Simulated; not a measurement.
# From PBE to G0W0: Ga2S3 (alpha (ferroelectric) quintuple layer), part 2 of 2

Wanted: the gap of Ga2S3 (alpha (ferroelectric) quintuple layer) with a many-body correction, and the time that it takes.

PBE, then G0W0 on it, plane waves, PAW. Known limits of the many-body steps: finite bands, screening cutoff and k mesh; no spin-orbit coupling in G0W0; d shells not analysed; screening cutoff under 40 eV in some runs; crude mesh.

So far. Step 2 (Bands along the symmetry lines): Over mesh and path the gap is 1.646 eV, from k = (0.150, 0.000, 0.000) to k = Γ. The least direct gap found is 1.843 eV, at k = Γ. The program's warnings for this run: xc potential rough in thin density. Step 3 (One-shot GW): Over 6 of 7 irreducible mesh points the G0W0 gap is 3.015 eV, from k = (0.000, 0.167, 0.000) to k = Γ. The PBE gap of this run on the mesh is 1.646 eV.

In doubt: masses and optical values from hybrid runs of this build are listed as unsure (in some of the runs), which bears on the screening that GW takes from such a start.

### 4. Spin-orbit coupling in PBE

This run has two-component orbitals with spin-orbit coupling.

This step: DFT, PBE with spin-orbit coupling, plane waves, PAW; PAW set soft_1.

input.yaml reads:

```yaml
crystal:
  lattice:
    - [3.6458057, 0.0, 0.0]
    - [-1.82290285, 3.1573603534, 0.0]
    - [0.0, 0.0, 35.1]
  atoms:
    - { symbol: S, position: [0.0, 0.0, 0.5847783428] }
    - { symbol: Ga, position: [0.3333333333, 0.6666666667, 0.5548184617] }
    - { symbol: S, position: [0.3333333333, 0.6666666667, 0.4916661319] }
    - { symbol: Ga, position: [0.6666666667, 0.3333333333, 0.4476090537] }
    - { symbol: S, position: [0.0, 0.0, 0.4152216572] }
  periodic: [true, true, false]
kpoints:
  mp_grid: { grid: [9, 9, 1] }
  band_path:
    path:
      - [0, 0, 0]
      - [0.5, 0, 0]
      - [0.3333333333333, 0.3333333333333, 0]
      - [0, 0, 0]
    npoints: 10
hamiltonian:
  xc: pbe
  pseudopotentials: { kind: paw_fr, paw: { folder: soft_1 } }
scf:
  occupations: { method: fixed }
  n_extra_bands: 10
magnetization:
  noncollinear: true
  spin_orbit: true
output:
  eigenvalues: true
```

Run with:

```bash
> dft run input.yaml --threads 4 --pin off --max-ram 17510MiB --backend cpu --events-out ev --progress --plain --runs-dir out
```

Numbers of over 12 decimals in the logs are rounded to 6 here.

What it wrote:

```text
[...]
non-collinear run that drives no moment, with spin-orbit: no starting moment large enough to seed its density (crystal.atoms[].spin), no starting occupations that ask for one, no magnetisation constraint and no magnetic field, so the semilocal B_xc is pinned to zero
Crystal: 5 atoms, lattice volume = 404.040 Å³
Basis set: ecut = 420 eV, 7797 PW (Γ)
Bands: 54, of which v1, the nominal top of the filled ones, is band 44 counted from 1 (43 counted from 0)
Symmetry: 6 space group operations + 6 with time reversal
[...]
k-points: 12 of 81 (time reversal used)
Projection manifold: j_resolved (fully-relativistic pseudo-atomic orbitals)
[...]
SCF iter   1: F=—  HF=-10276.272819 eV  |F-HF|=—  |Δ(HF+E_count)|=         —  Δρ=2.49e-2  dr2=3.42e0  dr2_m=0.00e0 (ungated)  ethr=3.10e-3  |M|=0.00e0 ∫|m|=0.00e0 μB  |m|>n=0.0e0 m-floor=0.0e0 τ_xc=0.0e0  β_m=0.30  ⟨swp⟩=8.1  Hψ=3767  notcnv=0  defer=72
[...]
spin=Noncollinear: Resta preconditioning applied to the charge; magnetization (m_x, m_y, m_z) channels mix plain (no charge-response kernel on spin).
SCF iter   2: F=—  HF=-10275.572856 eV  |F-HF|=—  |Δ(HF+E_count)|=   7.00e-1  Δρ=1.60e-2  dr2=9.06e-1  dr2_m=0.00e0 (ungated)  ethr=3.10e-3  |M|=0.00e0 ∫|m|=0.00e0 μB  |m|>n=0.0e0 m-floor=0.0e0 τ_xc=0.0e0  β_m=0.39  ⟨swp⟩=4.8  Hψ=1426  notcnv=0  defer=72
[...]
SCF iter  11: F=-10275.426077 eV  HF=-10275.426077 eV  |F-HF|=1.01e-8  |Δ(HF+E_count)|=   1.69e-8  Δρ=1.41e-6  dr2=2.35e-8  dr2_m=0.00e0 (ungated)  ethr=2.27e-10  |M|=0.00e0 ∫|m|=0.00e0 μB  |m|>n=0.0e0 m-floor=0.0e0 τ_xc=0.0e0  ⟨swp⟩=3.7  Hψ=1765  notcnv=0
SCF 1 converged in 11 iterations: F = -10275.426077 eV  dr2 = 2.35e-8
[...]
SCF converged after 11 iterations
Magnetization: |M| = 0.0000 μB,  M = (+0.0000, +0.0000, +0.0000) μB
Absolute magnetization: 0.0000 μB (∫|m|)
  site 0: m = (+0.0000, +0.0000, +0.0000) μB, |m| = 0.0000 μB  (R = 0.97 Å)
  site 1: m = (+0.0000, +0.0000, +0.0000) μB, |m| = 0.0000 μB  (R = 0.91 Å)
  site 2: m = (+0.0000, +0.0000, +0.0000) μB, |m| = 0.0000 μB  (R = 0.91 Å)
  site 3: m = (+0.0000, +0.0000, +0.0000) μB, |m| = 0.0000 μB  (R = 0.99 Å)
  site 4: m = (+0.0000, +0.0000, +0.0000) μB, |m| = 0.0000 μB  (R = 0.99 Å)
Free energy (F): -10275.426077 eV
[...]
Internal energy: -10275.426077 eV  (E = F + TS)
E sigma→0 (E₀):  -10275.426077 eV
Fermi energy:    -6.140944 eV
[...]
--- Band table (eV; the first three rows and the last of 12) ---
  k-point 0: bands = [... 40 lower, -6.3494, -6.3494, -6.2914, -6.2914, -4.4767, -4.4767, -3.2089, -3.2089, ... 6 higher]
  k-point 1: bands = [... 40 lower, -6.6058, -6.5924, -6.1411, -6.1409, -3.8858, -3.8800, -2.7759, -2.7558, ... 6 higher]
  k-point 2: bands = [... 40 lower, -6.9189, -6.8951, -6.1502, -6.1501, -3.5587, -3.5520, -2.9125, -2.9047, ... 6 higher]
  k-point 11: bands = [... 40 lower, -7.9829, -7.9624, -6.4748, -6.4607, -3.5420, -3.5355, -2.8441, -2.8248, ... 6 higher]
  ° read free of the cell's end (the report's vacuum.weakly_bound_levels)
```

Run time: 62 s. Hardware: 4 threads of Arm Neoverse V2, shared host; peak memory 1.9 GiB.

Numbers from this step:

| Item | Value |
| --- | --- |
| filled bands | 44 |
| gap | 1.646 eV |
| valence top at | k = (0.150, 0.000, 0.000) |
| conduction bottom at | Γ |
| least direct gap | 1.815 eV |
| cell height | 35.1 Å |
| thickness between outer atoms | 5.951 Å |
| ionisation potential (top face) | 5.428 eV |
| electron affinity (top face) | 3.782 eV |

Over mesh and path the gap is 1.646 eV, from k = (0.150, 0.000, 0.000) to k = Γ. The least direct gap found is 1.815 eV, at k = Γ. On the 9×9×1 mesh alone the same run gives 1.664 eV, so that mesh misses an edge of PBE+SOC: 1.664 − 1.646 = +0.018 eV. PBE+SOC against PBE: 1.646 − 1.646 = +0.000 eV. The runs also differ in mesh (6×6×1 and 9×9×1), so how much of this comes from spin-orbit coupling alone is not known.

### 5. The runs together

Each gap is the least one over the points named; times are wall times on shared hosts, not benchmarks. A G0W0 time includes the run's own self-consistent start. Rows marked * are further runs, not shown as steps, whose inputs differ from the G0W0 step on the same start in the columns given; solver thresholds can differ too.

| level | mesh | files, cutoff | bands summed, screening | points | gap (eV) | valence top | conduction bottom | least direct gap (eV) | time |
| --- | --- | --- | --- | --- | --- | --- | --- | --- | --- |
| PBE | 6×6×1 | soft_1 PAW, 420 eV | - | mesh and path | 1.646 | (0.150, 0.000, 0.000) | Γ | 1.843 | 7 s |
| PBE+SOC | 9×9×1 | soft_1 PAW, 420 eV | - | mesh and path | 1.646 | (0.150, 0.000, 0.000) | Γ | 1.815 | 62 s |
| G0W0@PBE* | 6×6×1 | soft_1 PAW, 420 eV | 101, 19.5 eV | 6 of 7 irreducible mesh points | 3.043 | (0.000, 0.167, 0.000) | Γ | 3.275 | 27 s |
| G0W0@PBE* | 6×6×1 | soft_1 PAW, 420 eV | 245, 39 eV | 6 of 7 irreducible mesh points | 2.977 | (0.000, 0.167, 0.000) | Γ | 3.207 | 79 s |
| G0W0@PBE | 6×6×1 | soft_1 PAW, 420 eV | 502, 65 eV | 6 of 7 irreducible mesh points | 3.015 | (0.000, 0.167, 0.000) | Γ | 3.237 | 5.7 min |
| G0W0@PBE* | 6×6×1 | soft_1 PAW, 420 eV | 905, 97.5 eV | 6 of 7 irreducible mesh points | 3.030 | (0.000, 0.167, 0.000) | Γ | 3.242 | 21 min |
| G0W0@PBE* | 9×9×1 | soft_1 PAW, 420 eV | 245, 39 eV | all 12 irreducible mesh points | 3.025 | (0.000, 0.111, 0.000) | Γ | 3.240 | 4.2 min |
| G0W0@PBE* | 3×3×1 | soft_1 PAW, 420 eV | 245, 39 eV | all 3 irreducible mesh points | 2.785 | (0.000, 0.333, 0.000) | Γ | 2.860 | 23 s |

### 6. What came out

```yaml
pbe_gap_over_mesh_and_path: 1.646 eV, from k = (0.150, 0.000, 0.000) to k = Γ
g0w0_pbe_gap_over_6_of_7_irreducible_mesh_points: 3.015 eV, from k = (0.000, 0.167, 0.000) to k = Γ
pbe_soc_gap_over_mesh_and_path: 1.646 eV
estimated_limit_in_bands_and_cutoff_on_this_mesh: 3.049 eV
gw_settings: 6×6×1 mesh, 480 empty bands, screening to 65 eV, PAW set soft_1 files
known_limits: finite bands, screening cutoff and k mesh; no spin-orbit coupling in G0W0; d shells not analysed; screening cutoff under 40 eV in some runs; crude mesh
```

Over 6 of 7 irreducible mesh points the G0W0 gap is 3.015 eV, from k = (0.000, 0.167, 0.000) to k = Γ. The PBE gap of this run on the mesh is 1.646 eV. The two states that bound the G0W0 gap lie that far apart at the start, so the correction of the gap is 3.015 − 1.646 = +1.369 eV. The valence state moves by −6.658 − (−6.120) = −0.538 eV and the conduction state by −3.643 − (−4.475) = +0.832 eV, on the run's own scale; with 101 bands the edge states move by −0.098 and +1.300 eV, so the split between the edges depends on the bands and cutoff. Over mesh and path, PBE puts the valence top at k = (0.150, 0.000, 0.000), which is no corrected point. The start's gap on the mesh of the G0W0 run, 1.646 eV, is no wider than the 1.646 eV found there, so it is not shown that this mesh misses an edge. Levels at other points were not corrected, so a lower G0W0 gap elsewhere in the zone is not ruled out. From 101 bands and 19.5 eV to 905 bands and 97.5 eV the gap moves by 3.030 − 3.043 = −0.013 eV (rung by rung 3.043, 2.977, 3.015, 3.030 eV); bands and screening cutoff rise together, so their parts are not told apart. A line in one over the bands through the two highest rungs gives 3.030 + (3.030 − 3.015) × 502 / (905 − 502) = 3.049 eV, and through the pair below 3.015 + (3.015 − 2.977) × 245 / (502 − 245) = 3.051 eV. The two agree within 0.03 eV and the same two states bound the gap in each rung, so 3.049 eV is taken as an estimate of the limit on this mesh. With the 9×9×1 mesh in place of the 6×6×1 mesh and all else as in the G0W0@PBE row with 245 bands, the gap differs by 3.025 − 2.977 = +0.048 eV, and that of the start by 1.665 − 1.646 = +0.019 eV; an edge lies at another k point, so this need not be the shift of one pair of states. With the 3×3×1 mesh in place of the 6×6×1 mesh and all else as in the G0W0@PBE row with 245 bands, the gap differs by 2.785 − 2.977 = −0.192 eV, and that of the start by 1.780 − 1.646 = +0.134 eV; an edge lies at another k point, so this need not be the shift of one pair of states. G0W0 on other starts in this series, not shown as steps and not all at these settings: 3.468 eV on HSE06 (6×6×1, soft_1 PAW, 245 bands, 39 eV). PBE+SOC against PBE: 1.646 − 1.646 = +0.000 eV. The runs also differ in mesh (6×6×1 and 9×9×1), so how much of this comes from spin-orbit coupling alone is not known. What spin-orbit coupling does to the G0W0 levels was not computed, so no sum with the G0W0 gap is formed. The G0W0 runs are scalar-relativistic. One-shot GW is known to converge slowly in bands for compounds with shallow d shells. The cell holds Ga; the filling of the d shell and its place against the gap were not analysed here. G0W0 is shown with one set of atomic data (soft_1 PAW), so the error from the files is not known here. A screening cutoff under 40 eV is crude: G0W0@PBE with 101 bands at 19.5 eV and G0W0@PBE with 245 bands at 39 eV. The 3×3×1 mesh is crude for this cell: the images of its supercell lie only 11 Å apart.

[Paths, hosts, dates, memory and timing lines, banners, echoed tables and standing remarks are left out of the program output.]

[Logs are printed without paths, hosts, clocks, repeated set-up lines and the standing remarks that a program may print on its own settings, such as how far it seeks lower states.]

[Runs of the session that timed out or met a known fault of the program may be left out.]

[Cells called generated may have been cut or substituted from an entry of the Crystallography Open Database or the Materials Project.]

[Hosts, paths, dates, database ids (printed as entryN), source tags and the programs' standing remarks are cut or masked in the printed files.]
